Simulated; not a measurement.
# Changed inputs in constrained RPA: WS2 (1T sheet), part 2 of 2

Wanted: the sensitivity and cost of U and J for WS2 (1T sheet).

Constrained RPA on PBE, plane waves, PAW.

So far. Step 4 (Changed: 3×3×1 mesh): On the W t2g shell, screening brings the on-site interaction from 12.3 eV down to U = 4.54 eV.

**7. Changed: a hybrid parent, which the program doesn't serve**

This step: constrained RPA on HSE06, plane waves, PAW.

Input file input.yaml:

```yaml
crystal:
  lattice:
    - [0.0, 2.26637089, 2.26637089]
    - [2.26637089, -2.26637089, 0.0]
    - [17.09949059, 17.09949059, -17.09949059]
  atoms:
    - { symbol: W, position: [0.0, 0.0, 0.3192165679] }
    - { symbol: S, position: [0.3333333333, 0.6666666667, 0.3725653764] }
    - { symbol: S, position: [0.6666666667, 0.3333333333, 0.2658677593] }
  periodic: [true, true, false]
kpoints:
  mp_grid: { grid: [9, 9, 1] }
hamiltonian:
  xc: hse06
scf:
  occupations: { method: gaussian, width: 0.08 }
  n_extra_bands: 19
  max_iter: 150
  lower_state_search: "off"
output:
  crpa:
    kmesh: [6, 6, 1]
    target_bands: [v7, c2]
    projections:
      - { species: W, l: d, shell: 5, orbitals: [dxz, dyz, dxy] }
      - { species: S, l: p, shell: 3 }
```

Run with:

```
dft run input.yaml --threads 8 --pin off --max-ram 14745MiB --backend cpu --events-out ev --progress --plain --runs-dir out
```

Numbers of over 12 decimals in the logs are rounded to 6 here.

The log of the run:

```text
Error: output.crpa with hamiltonian.xc: <hybrid> — the cRPA pass is not lent the exchange term, and with exact exchange the velocity is complete only between two filled bands or a filled and an empty one, where its q→0 head needs it between a partly filled band and a filled or an empty one too; use an LDA or GGA functional, or a τ-reading meta-GGA without exact exchange such as r2scan
```

Elapsed: 0.02 s, on 8 threads of Arm Neoverse V2, shared host; peak memory 0.033 GiB.

The program refused the input before any cycle.

The program's message: “Error: output.crpa with hamiltonian.xc: <hybrid> — the cRPA pass is not lent the exchange term, and with exact exchange the velocity is complete only between two filled bands or a filled and an empty …”

The fault put into this input: a hybrid parent, which the program doesn't serve.

**8. Changed: r2SCAN**

This step: constrained RPA on r2SCAN, plane waves, PAW.

Changes to input.yaml since step 7:

```diff
@@ -13,3 +13,3 @@
 hamiltonian:
-  xc: hse06
+  xc: r2scan
 scf:
```

The log of the run:

```text
[...]
Crystal: 3 atoms, lattice volume = 263.491 Å³
Basis set: ecut = 500 eV, 6653 PW (Γ), exchange–correlation on 96×96×864 points (64 copies of the dense FFT grid, shifted against one another)
Bands: 32, of which v1, the nominal top of the filled ones, is band 13 counted from 1 (12 counted from 0)
Symmetry: 12 space group operations
[...]
k-points: 12 of 81
[...]
screened: U = 4.8570 eV, U' = 3.9169 eV, J = 0.3803 eV
      screened, to within: U = 8.9e-3 eV, U' = 8.9e-3 eV, J = 7.2e-4 eV
      bare: V = 11.7154 eV, V' = 10.2020 eV, J = 0.6048 eV
    Site 2, 3P, 3 of 3 p orbitals (Wannier functions 7, 8, 9; wannier90's mr 1, 2, 3):
      screened: U = 4.8570 eV, U' = 3.9169 eV, J = 0.3803 eV
      screened, to within: U = 8.9e-3 eV, U' = 8.9e-3 eV, J = 7.2e-4 eV
      bare: V = 11.7154 eV, V' = 10.2020 eV, J = 0.6048 eV
[...]
[key lines of the parts left out:]
SCF converged after 7 iterations
Free energy (F): -12210.636243 eV
Fermi energy:    -5.076214 eV
```

Elapsed: 3.1 min, on 8 threads; peak memory 3.2 GiB; 24 min of CPU time.

Numbers from this step:

```
U                                                 : 4.647 eV
U prime (inter-orbital)                           : 3.848 eV
J                                                 : 0.3712 eV
bare V                                            : 12.50 eV
bare J                                            : 0.5016 eV
stated bound on U                                 : 0.008323 eV
U over bare V                                     : 0.3717
electrons in the window                           : 14.00
head of the constrained inverse dielectric matrix : 0.6909
least eigenvalue of the projection's overlap      : 0.3955
target functions                                  : 9
bands in the sums                                 : 30
width of the target bands                         : 10.29 eV
weight of the projected orbitals in the window    : 0.9395
```

On the W t2g shell, screening brings the on-site interaction from 12.5 eV down to U = 4.65 eV.

**9. Changed: LDA**

This step: constrained RPA on LDA, plane waves, PAW.

Changes to input.yaml since step 8:

```diff
@@ -13,3 +13,3 @@
 hamiltonian:
-  xc: r2scan
+  xc: lda
 scf:
```

The log of the run:

```text
[...]
Crystal: 3 atoms, lattice volume = 263.491 Å³
Basis set: ecut = 420 eV, 5211 PW (Γ)
Bands: 32, of which v1, the nominal top of the filled ones, is band 13 counted from 1 (12 counted from 0)
Symmetry: 12 space group operations
[...]
k-points: 12 of 81
[...]
screened: U = 4.5778 eV, U' = 3.6648 eV, J = 0.3648 eV
      screened, to within: U = 8.3e-3 eV, U' = 8.3e-3 eV, J = 7.3e-4 eV
      bare: V = 11.6302 eV, V' = 10.1270 eV, J = 0.5917 eV
    Site 2, 3P, 3 of 3 p orbitals (Wannier functions 7, 8, 9; wannier90's mr 1, 2, 3):
      screened: U = 4.5778 eV, U' = 3.6648 eV, J = 0.3648 eV
      screened, to within: U = 8.3e-3 eV, U' = 8.3e-3 eV, J = 7.3e-4 eV
      bare: V = 11.6302 eV, V' = 10.1270 eV, J = 0.5917 eV
[...]
[key lines of the parts left out:]
SCF converged after 8 iterations
Free energy (F): -11870.601632 eV
Fermi energy:    -5.201972 eV
```

The job ended after 1.8 min (8 threads; peak memory 2.4 GiB).

This step gave:

* U: 4.384 eV
* U prime (inter-orbital): 3.602 eV
* J: 0.3637 eV
* bare V: 12.37 eV
* bare J: 0.4978 eV
* stated bound on U: 0.007810 eV
* U over bare V: 0.3545
* electrons in the window: 14.00
* head of the constrained inverse dielectric matrix: 0.6696
* least eigenvalue of the projection's overlap: 0.3852
* target functions: 9
* bands in the sums: 30
* width of the target bands: 9.800 eV
* weight of the projected orbitals in the window: 0.9378

On the W t2g shell, screening brings the on-site interaction from 12.4 eV down to U = 4.38 eV.

**10. Side by side**

Times are wall times on 8 threads of Arm Neoverse V2, shared host, good to a factor of about two.

```csv
run,bare V (eV),U (eV),J (eV),bound on U (eV),width (eV),time
target window,12.37,4.431,0.363,0.0078,9.85,1.9 min
9×9×1 mesh,12.32,4.430,0.362,0.0074,9.85,7 min
3×3×1 mesh,12.26,4.538,0.351,0.0104,9.85,19 s
r2SCAN,12.50,4.647,0.371,0.0083,10.29,3.1 min
LDA,12.37,4.384,0.364,0.0078,9.80,1.8 min
```

**11. Outcome**

| Property | Result |
| --- | --- |
| target window | U 4.43 eV, J 0.36 eV |
| 9×9×1 mesh | U 4.43 eV, J 0.36 eV |
| 3×3×1 mesh | U 4.54 eV, J 0.35 eV |
| r2SCAN | U 4.65 eV, J 0.37 eV |
| LDA | U 4.38 eV, J 0.36 eV |

**Reading.** 9×9×1 mesh moves U by −0.001 eV (within the solver's bounds, for the mean over orbitals) at 3.7 times the time. 3×3×1 mesh moves U by +0.11 eV at 0.17 times the time. r2SCAN moves U by +0.22 eV. LDA moves U by −0.05 eV. The printed bound covers the solver alone, not the mesh. The parent state is non-magnetic and the interaction static (zero frequency); U depends on the window and the orbitals, so it belongs to this model alone. Spin-orbit coupling, which is strong for atoms this heavy, is left out. A window that holds the anion p bands defines a model with explicit ligands; its U belongs to that model and is not the U of DFT+U.

[Paths, hosts, dates, memory and timing lines, banners, echoed tables and standing remarks are left out of the program output.]

[Logs are printed without paths, hosts, clocks, repeated set-up lines and the standing remarks that a program may print on its own settings, such as how far it seeks lower states.]

[Runs of the session that timed out or met a known fault of the program may be left out.]

[Hosts, paths, dates, database ids (printed as entryN), source tags and the programs' standing remarks are cut or masked in the printed files.]
